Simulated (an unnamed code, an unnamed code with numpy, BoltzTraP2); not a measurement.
# Ag3TeBr (invented, antiperovskite type): Seebeck coefficient, 600 K against p-type doping, fitted and tested on a withheld row

System: Ag3TeBr (invented, antiperovskite type), 1 Br, 1 Te and 3 Ag in the cell, space group Pm-3m. Cell as run: a = 5.346, b = 5.346, c = 5.346 Å, angles 90.0, 90.0, 90.0°, 5 atoms. From the study “Carriers in Ag3TeBr (invented, antiperovskite type)”.

Method: DFT PBE, scalar-relativistic, plane waves, PAW (unnamed code). Settings shared by all rows: cutoff 420 eV. At 300 K and 1e18 cm⁻³ the holes give a Lorenz number of 2.14e-8 V²/K², against 1.86e-8 for one parabolic band: non-parabolic or further bands raise it, and so does an edge that the interpolation resolves poorly, so the value is rough. Semilocal functionals usually give gaps that are too small, and light masses that are too light along with them. Spin–orbit coupling is left out, which can shift and split bands of the heavier elements. The structure was built on a prototype and is not known to exist; its stability against other structures was not tested.

Boltzmann transport in rigid bands with a constant relaxation time, without phonon drag. Mean of the diagonal.

Computed values, one withheld:

```csv
p-type doping (cm⁻³),"Seebeck coefficient, 600 K (μV/K)"
1.000e17,?
1.000e18,794.8
3.000e18,700.2
1.000e19,596.6
3.000e19,502.3
1.000e20,399.9
3.000e20,308.8
1.000e21,215.1
```

What Seebeck coefficient, 600 K should the row at p-type doping = 1.000e17 cm⁻³ hold? Fit a suitable law to the other rows.

**Law.** For a non-degenerate semiconductor the Seebeck coefficient moves by (k/e) ln 10 = 198 μV/K for each decade of carriers, a straight line in log10 n. Only rows with |S| over 200 μV/K (a picked bound, near the onset of degeneracy) and past any maximum of |S| are used. In symbols, S = c0 + c1 log10 n, with Seebeck coefficient, 600 K in μV/K.

**Fit.** Least squares on 7 rows: the means are 19.4901 for log10 n and 502.529 for the value; the sums about the means are Sxx = 7.00091 and Sxy = -1359.39. So c1 = Sxy/Sxx = -194.173 and c0 = 502.529 − c1 × 19.4901 = 4286.98.

```csv
p-type doping (cm⁻³),log10 n,computed,fit,computed − fit
1.000e18,18,794.8,791.87,2.93
3.000e18,18.477,700.2,699.25,0.95
1.000e19,19,596.6,597.69,-1.09
3.000e19,19.477,502.3,505.07,-2.77
1.000e20,20,399.9,403.52,-3.62
3.000e20,20.477,308.8,310.90,-2.10
1.000e21,21,215.1,209.35,5.75
```

The slope is -194 μV/K a decade, 98 % of the non-degenerate 198.

**Prediction.** At p-type doping = 1.000e17 cm⁻³, log10 n = 17, so the law predicts 986.04 μV/K. The computed value is 993.2 μV/K, 7.16 above the prediction (0.7 % of it). The row lies beyond the fitted rows, so this is an extrapolation. The miss is 2.3 times the rms residual of the fit, 3.14.

Measured cost of this study's runs, whether or not they are used above (unnamed code, PBE, Ag3TeBr, 5 atoms, cutoff 420 eV), all on 4 threads of Arm Neoverse V2, shared host:

| run | k-mesh | dense mesh | runs | wall time |
| --- | --- | --- | --- | --- |
| SCF | 4×4×4 | – | 1 | 1.8 s |
| cell relaxation | 6×6×6 | – | 3 | 4.4 to 38 s each |
| SCF, dense-mesh levels and bands, from a saved state | 6×6×6 | 10×10×10 | 1 | 8 s |
| SCF and states at listed k-points, from a saved state | 6×6×6 | – | 3 | 3.4 to 17 s each |

[Launcher and loader lines and one remark on files are left out of these logs.]

[Logs are printed without paths, hosts, clocks, repeated set-up lines and the standing remarks that a program may print on its own settings, such as how far it seeks lower states.]

[Hosts, paths, dates, database ids (printed as entryN), source tags and the programs' standing remarks are cut or masked in the printed files.]
